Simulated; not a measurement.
# Simulated STM of Ta2CF2 MXene, 2 layers, AB, part 3 of 3

Aim: Tersoff-Hamann images and vacuum spectra of Ta2CF2 MXene, 2 layers, AB.

Plane-wave DFT, PBE-D3(BJ), built-in PAW (the session's first sound run).

So far. Step 2 (Relaxation): The lattice constant a goes from 3.226 to 3.174 Å. Step 3 (Images and spectra): Over the biases and setpoints the corrugation runs from 0.012 to 0.28 Å.

### 4. The same run with other settings

Level of this step: plane-wave DFT, PBE-D3(BJ), built-in PAW; Tersoff-Hamann images.

A run with a changed input: it repeats the earlier run that gave the images with kpoints.mp_grid.grid from [24, 24, 1] to [5, 5, 1]; its output block differs too.

input.yaml reads:

```yaml
crystal:
  lattice:
    - [3.1744352963, 0.0, 0.0]
    - [-1.5872176481, 2.7491416093, 0.0]
    - [0.0, 0.0, 29.825160456]
  atoms:
    - { symbol: F, position: [0.3333333333, 0.6666666667, 0.2849942756] }
    - { symbol: Ta, position: [0.6666666667, 0.3333333333, 0.3323577546] }
    - { symbol: C, position: [0.0, 0.0, 0.3692592679] }
    - { symbol: Ta, position: [0.3333333333, 0.6666666667, 0.406151665] }
    - { symbol: F, position: [0.6666666667, 0.3333333333, 0.4532465555] }
    - { symbol: F, position: [0.6666666667, 0.3333333333, 0.5467534445] }
    - { symbol: Ta, position: [0.0, 0.0, 0.593848335] }
    - { symbol: C, position: [0.3333333333, 0.6666666667, 0.6307407321] }
    - { symbol: Ta, position: [0.6666666667, 0.3333333333, 0.6676422454] }
    - { symbol: F, position: [0.0, 0.0, 0.7150057244] }
kpoints:
  mp_grid: { grid: [5, 5, 1] }
hamiltonian:
  xc: pbe
  dispersion: d3bj
scf:
  occupations: { method: fermi_dirac, width: 0.05 }
  convergence: { dr2_threshold: 1.0e-09 }
  n_extra_bands: 18
efield:
  axis: 3
  dipole_correction: true
  ramp_position: 0.97
  ramp_width: 0.06
output:
  band_densities: [{ e_range: [-1.5, 0] }, { e_range: [0, 1.5] }]
  write_potential: true
  write_density: true
  volumetric_format: npy
basis:
  ecutwfc: "600 eV"
```

On the command line:

```console
$ dft run input.yaml --threads 2 --pin off --max-ram 3072MiB --backend cpu --events-out ev --progress --plain --runs-dir out
```

Numbers of over 12 decimals in the logs are rounded to 6 here.

The log of the run:

```text
[...]
Crystal: 10 atoms, lattice volume = 260.283 Å³
Basis set: ecut = 600 eV, 8687 PW (Γ)
Bands: 62, of which v1, the nominal top of the filled ones, is band 44 counted from 1 (43 counted from 0)
Symmetry: 6 space group operations
k-points: 5 of 25 (time reversal used)
[...]
SCF iter   1: F=—  HF=-43471.208857 eV  |F-HF|=—  |Δ(HF+E_count)|=         —  Δρ=6.26e-3  dr2=3.23e-1  ethr=1.77e-3  p=0.000 e·Å  D=4.54e-14 V/Å  ΔV_dip=-0.00 eV  dr2_dipole=2.83e-7  V_vac-E_F(+/−)=4.76/4.76 eV  ⟨swp⟩=7.6  Hψ=1484  notcnv=0  defer=14
[...]
SCF iter  10: F=-43471.143109 eV  HF=-43471.143109 eV  |F-HF|=2.91e-11  |Δ(HF+E_count)|=  2.98e-10  Δρ=2.93e-7  dr2=2.13e-10  ethr=1.14e-12  p=0.000 e·Å  D=2.28e-10 V/Å  ΔV_dip=-0.00 eV  dr2_dipole=1.24e-14  V_vac-E_F(+/−)=3.87/3.87 eV  ⟨swp⟩=14.4  Hψ=1202  notcnv=0
SCF 1 converged in 10 iterations: F = -43471.143109 eV  dr2 = 2.13e-10
[...]
SCF converged after 10 iterations
Free energy (F): -43471.143109 eV
[...]
Internal energy: -43471.121544 eV  (E = F + TS)
E sigma→0 (E₀):  -43471.132327 eV
Entropy (-TS):   -0.021565 eV (-2.157 meV/atom)
Fermi energy:    5.176731 eV
Dipole field:    D = 0.000000 V/Å  (p = 0.000000 e·Å, saw-weighted, corrected)
Work function:   Φ+ = 3.8656 eV   Φ− = 3.8656 eV
[...]
--- Band table (eV; the first three rows and the last of 5) ---
  k-point 0: bands = [... 40 lower, 3.4883, 3.4883, 3.4884, 3.4884, 4.5093, 4.5239, 5.6865, 5.9228, ... 14 higher]
  k-point 1: bands = [... 40 lower, 2.4504, 2.4559, 4.3730, 4.3747, 4.7152, 4.7373, 5.7972, 5.9317, ... 14 higher]
  k-point 2: bands = [... 40 lower, 1.2871, 1.3035, 5.9395, 5.9775, 6.3582, 6.3598, 6.6866, 6.7758, ... 14 higher]
  k-point 4: bands = [... 40 lower, 2.6409, 2.6566, 5.0862, 5.1051, 5.8254, 5.8595, 6.9929, 6.9933, ... 14 higher]
--- Band densities, each state counted as filled ---
  window                                       electrons  max residual (eV)  cut levels
  e_range: [-1.5, 0]                            3.040000             3.8e-6           0
  e_range: [0, 1.5]                             6.320000             2.2e-4           0
```

Run time: 18 s. Hardware: 2 threads of Arm Neoverse N1, shared host; peak memory 0.68 GiB.

| quantity | this run | earlier run | difference |
| --- | --- | --- | --- |
| work function, upper face (eV) | 3.866 | 3.830 | 0.036 |
| decay constant at -1.5 V (Å⁻¹) | 1.159 | 1.206 | -0.048 |
| corrugation at -1.5 V, setpoint from 3 Å (Å) | 0.2688 | 0.2618 | 0.0070 |
| decay constant at +1.5 V (Å⁻¹) | 0.8929 | 0.8904 | 0.0026 |
| corrugation at +1.5 V, setpoint from 3 Å (Å) | 0.02290 | 0.03031 | -0.0074 |

What moves beyond 0.01 in its unit (for the dipole 0.5 % and 5e-5 e·Å, for corrugations under 0.1 Å a tenth of their size): decay constant at -1.5 V (-0.0479 Å⁻¹), work function, upper face (+0.0359 eV) and corrugation at +1.5 V, setpoint from 3 Å (-0.00741 Å).

The change shows in the results, which are not taken further.

### 5. A changed input: efield.ramp_width = 0.04

Another changed input: it repeats the earlier run that gave the images with efield.ramp_width from 0.06 to 0.04; its output block differs too.

Edit input.yaml of step 4 so:

```diff
@@ -17,3 +17,3 @@
 kpoints:
-  mp_grid: { grid: [5, 5, 1] }
+  mp_grid: { grid: [24, 24, 1] }
 hamiltonian:
@@ -29,3 +29,3 @@
   ramp_position: 0.97
-  ramp_width: 0.06
+  ramp_width: 0.04
 output:
```

The log of the run:

```text
[...]
Crystal: 10 atoms, lattice volume = 260.283 Å³
Basis set: ecut = 600 eV, 8687 PW (Γ)
Bands: 62, of which v1, the nominal top of the filled ones, is band 44 counted from 1 (43 counted from 0)
Symmetry: 6 space group operations
k-points: 61 of 576 (time reversal used)
[...]
SCF iter   1: F=—  HF=-43471.264366 eV  |F-HF|=—  |Δ(HF+E_count)|=         —  Δρ=6.07e-3  dr2=3.36e-1  ethr=1.77e-3  p=-0.000 e·Å  D=-2.80e-4 V/Å  ΔV_dip=0.01 eV  dr2_dipole=5.16e-5  V_vac-E_F(+/−)=4.75/4.74 eV  ⟨swp⟩=7.8  Hψ=18287  notcnv=0  defer=201
[...]
SCF iter   9: F=-43471.196012 eV  HF=-43471.196012 eV  |F-HF|=5.09e-11  |Δ(HF+E_count)|=   5.88e-9  Δρ=3.32e-7  dr2=3.12e-10  ethr=1.14e-12  p=0.000 e·Å  D=1.01e-7 V/Å  ΔV_dip=-0.00 eV  dr2_dipole=2.62e-13  V_vac-E_F(+/−)=3.83/3.83 eV  ⟨swp⟩=15.3  Hψ=16020  notcnv=0
SCF 1 converged in 9 iterations: F = -43471.196012 eV  dr2 = 3.12e-10
[...]
SCF converged after 9 iterations
Free energy (F): -43471.196012 eV
[...]
Internal energy: -43471.178560 eV  (E = F + TS)
E sigma→0 (E₀):  -43471.187286 eV
Entropy (-TS):   -0.017453 eV (-1.745 meV/atom)
Fermi energy:    5.212999 eV
Dipole field:    D = -0.000001 V/Å  (p = -0.000001 e·Å, saw-weighted, corrected)
Work function:   Φ+ = 3.8297 eV   Φ− = 3.8297 eV
[...]
--- Band table (eV; the first three rows and the last of 61) ---
  k-point 0: bands = [... 40 lower, 3.4896, 3.4896, 3.4897, 3.4897, 4.5080, 4.5227, 5.6805, 5.9177, ... 14 higher]
  k-point 1: bands = [... 40 lower, 3.4208, 3.4217, 3.5308, 3.5312, 4.5183, 4.5314, 5.7657, 6.0117, ... 14 higher]
  k-point 2: bands = [... 40 lower, 3.2384, 3.2401, 3.6527, 3.6535, 4.5483, 4.5591, 5.9346, 6.1887, ... 14 higher]
  k-point 60: bands = [... 40 lower, 4.0310, 4.0310, 4.5633, 4.5813, 4.5813, 4.6289, 7.1275, 7.1275, ... 14 higher]
--- Band densities, each state counted as filled ---
  window                                       electrons  max residual (eV)  cut levels
  e_range: [-1.5, 0]                            3.444444             4.4e-6           0
  e_range: [0, 1.5]                             7.472222             4.9e-4           0
```

It took 3.5 min on 2 threads; peak memory 1.9 GiB; 7 min of CPU time.

Numbers from this step:

```yaml
dipole_along_the_normal: -7.22e-7 e·Å
```

Tip height over the top atom over a1 and a2. Constant current at the density 3.342e-06 e/Å^3, sample bias -1.5 V.

Ten even steps from '_' (2.88 Å) to '@' (3.14 Å):
```
@@@@@@@@%%##**++==----::......::----==++**##%%@@@@@@@@
@@@@@@%%####**++==--::........::--==++**####%%@@@@@@@@
@@@@%%####**++==--::::......::::--==++**####%%@@@@@@@@
%%%%####**++==--::::........::::--==++**####%%%%@@@@@@
%%####**++==--::::....__....::::--==++**####%%%%%%%%%%
##****++==----::..________..::----==++****############
**++++==--::::..__________..::::--==++++****########**
++====--::::..____________..::::--====++++**********++
==----::::..______________..::::----====++++++++++++==
----::::....____________....::::------==============--
::::......______________......::::--------------------
::..........________..........::::::::::::::::::::::::
......................................::::::::........
......::::::::::::::::................................
::::::::::::--::::::::::::........____________........
::--------------------::::......______________......::
----==============------::....________________....::--
====++++++++++++====----::....______________....::----
++++**********++++====--::::..____________..::::--====
****########****++++==--::::..__________..::::--==++++
##############****++==--::::..________..::::--==++****
%%%%%%%%%%%%####**++==--::::..______..::::--==++**####
%%@@@@@@%%%%####**++==--::............::--==++**####%%
@@@@@@@@@@%%####**++==--::..........::--==++**####%%@@
@@@@@@@@@@%%####**++==--::........::--==++**####%%@@@@
@@@@@@@@@@%%##**++==----::......::----==++**##%%@@@@@@
@@@@@@@@%%%%##**++==--::::....::::--==++**##%%%%@@@@@@
```
Columns: a1 from 0 to 0.963; rows upwards: a2 from 0 to 0.963.

Tip height over the top atom over a1 and a2. Constant current at the density 2.159e-04 e/Å^3, sample bias +1.5 V.

Ten even steps from '_' (2.987 Å) to '@' (3.017 Å):
```
@@@@@@%%%%##**++==--::::......::::--==++**##%%%%@@@@@@
@@@@%%%%####++====::::........::::====++####%%%%@@@@@@
@@%%%%####++====--::..........::--====++####%%%%@@@@@@
%%%%####++++==--::............::--==++++####%%%%%%%%%%
%%####++++==--::......__......::--==++++####%%%%%%%%%%
##**++====--::....________....::--====++**####%%%%%%##
**++====--::....__________....::--====++****########**
++====--::....____________....::--====++++**********++
==--::::....______________....::::--====++++++++++++==
--::::......____________......::::--==================
::::......______________......::::----============----
::..........________..........::::::--------------::::
::..........................::::::::::::::::::::::::::
::........................::::::::::::::::::::::::::::
::::::::::::::::::::::::::::::::::::::::::::::::::::::
::::::------------::::::::::::::::::......::::::::::::
----==============------::::::::::........::::::::::--
========++++==========----::::::..........::::::----==
++++++++++++++++++======--::::::........::::::--======
****########****++++====--::::::......::::::--====++++
##############****++====--::::::::::::::::--====++****
%%%%%%%%%%%%####**++====--::::::::::::::--====++**####
%%%%%%%%%%%%%%##**++====--::::::::::::--====++**##%%%%
@@@@@@@@%%%%%%##**++====--::::::::::--====++**##%%%%%%
@@@@@@@@%%%%%%##**++==--::::::::::::--==++**##%%%%%%@@
@@@@@@@@%%%%##**++====--::::::::::--====++**##%%%%@@@@
@@@@@@@@%%%%##**++==--::::::::::::--==++**##%%%%@@@@@@
```
Columns: a1 from 0 to 0.963; rows upwards: a2 from 0 to 0.963.

| quantity | this run | earlier run | difference |
| --- | --- | --- | --- |
| work function, upper face (eV) | 3.830 | 3.830 | 4.8e-6 |
| decay constant at -1.5 V (Å⁻¹) | 1.206 | 1.206 | -1.3e-6 |
| corrugation at -1.5 V, setpoint from 3 Å (Å) | 0.2618 | 0.2618 | 2.2e-7 |
| decay constant at +1.5 V (Å⁻¹) | 0.8904 | 0.8904 | 3.2e-5 |
| corrugation at +1.5 V, setpoint from 3 Å (Å) | 0.03029 | 0.03031 | -2.3e-5 |

Nothing in the table moves by 0.01 in its unit.

### 6. Outcome

| Quantity | Value |
| --- | --- |
| work function | 3.83 eV |
| filled states, sample bias -1 V, setpoint the mean density at 3 Å | corrugation 0.26 Å, highest over F |
| filled states, sample bias -1 V, setpoint the mean density at 4.5 Å | corrugation 0.075 Å, highest over F |
| filled states, sample bias -1.5 V, setpoint the mean density at 3 Å | corrugation 0.26 Å, highest over F |
| filled states, sample bias -1.5 V, setpoint the mean density at 4.5 Å | corrugation 0.078 Å, highest over F |
| filled states, sample bias -2.5 V, setpoint the mean density at 3 Å | corrugation 0.28 Å, highest over F |
| filled states, sample bias -2.5 V, setpoint the mean density at 4.5 Å | corrugation 0.079 Å, highest over F |
| empty states, sample bias +1 V, setpoint the mean density at 3 Å | corrugation 0.044 Å, highest over F |
| empty states, sample bias +1 V, setpoint the mean density at 4.5 Å | corrugation 0.014 Å, highest over F |
| empty states, sample bias +1.5 V, setpoint the mean density at 3 Å | corrugation 0.030 Å, highest over F |
| empty states, sample bias +1.5 V, setpoint the mean density at 4.5 Å | corrugation 0.013 Å, highest over F |
| empty states, sample bias +2.5 V, setpoint the mean density at 3 Å | corrugation 0.025 Å, highest over F |
| empty states, sample bias +2.5 V, setpoint the mean density at 4.5 Å | corrugation 0.012 Å, highest over F |

In words: The bright spots lie over F in the filled states and over F in the empty states, with corrugations from 0.012 to 0.28 Å. Between 3 and 5 Å the density falls as exp(−2κz) with κ from 0.82 to 1.23 Å⁻¹, so the current drops by a factor of 5.2 to 12 per ångström. The Tersoff-Hamann model takes an s-wave tip and leaves out forces between tip and sample. The main runs have no spin polarisation; a magnetic state could lie lower and would change these results. Spin-orbit coupling is left out, which matters for the bands of elements this heavy. The MXene's terminations sit over the metal atoms of its far layer; the site over carbon or nitrogen, which some compounds prefer, was not run.

[Logs are printed without paths, hosts, clocks, repeated set-up lines and the standing remarks that a program may print on its own settings, such as how far it seeks lower states.]

[Hosts, paths, dates, database ids (printed as entryN), source tags and the programs' standing remarks are cut or masked in the printed files.]
